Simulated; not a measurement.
Rows from a G0W0 calculation on GaN (honeycomb monolayer) (G0W0 on PBE, plane waves, PAW; PAW set soft_1; 12×12×1 mesh, 252 empty bands, screening to 66 eV, PAW set soft_1 files), in eV. Spin-orbit coupling is left out.

| row | k | band | start | Σx | Σc at the solution | Vxc |
| --- | --- | --- | --- | --- | --- | --- |
| A | Γ | c1 | -3.139 | -8.762 | -2.680 | -12.524 |
| B | (0.333, 0.333, 0.000) | c1 | -0.226 | -5.241 | -3.425 | -9.656 |
| C | Γ | c2 | -0.524 | -2.201 | -1.351 | -4.130 |
| D | (0.333, 0.333, 0.000) | c2 | 2.087 | -9.495 | -4.322 | -15.310 |
| E | (0.333, 0.333, 0.000) | v1 | -5.294 | -21.075 | 3.082 | -17.095 |
| F | Γ | v1 | -5.593 | -24.348 | 2.856 | -20.620 |

Question: Work out each quasiparticle level and how far it moved.

The quasiparticle equation reads E = start + Σx + Σc(E) − Vxc.

| row | E (eV) | shift (eV) |
| --- | --- | --- |
| A | -2.058 | +1.081 |
| B | 0.764 | +0.990 |
| C | 0.055 | +0.579 |
| D | 3.580 | +1.493 |
| E | -6.193 | −0.899 |
| F | -6.465 | −0.872 |

The gap over the computed points goes from 2.16 eV to 4.14 eV.

Limits: not at the basis limit; no spin-orbit coupling.

Measured cost: 42 s on 1 × NVIDIA H100 80GB HBM3 (shared by up to 6 runs) with 3 threads of AMD EPYC 7R13 (Zen 3), shared host (G0W0, PBE, GaN, 2 atoms, k-mesh 12×12×1, cutoff 420 eV, 252 empty bands, screening cutoff 66 eV, contour deformation).

[Runs of the session that timed out or met a known fault of the program may be left out.]

[Cells called generated may have been cut or substituted from an entry of the Crystallography Open Database or the Materials Project.]

[Hosts, paths, dates, database ids (printed as entryN), source tags and the programs' standing remarks are cut or masked in the printed files.]
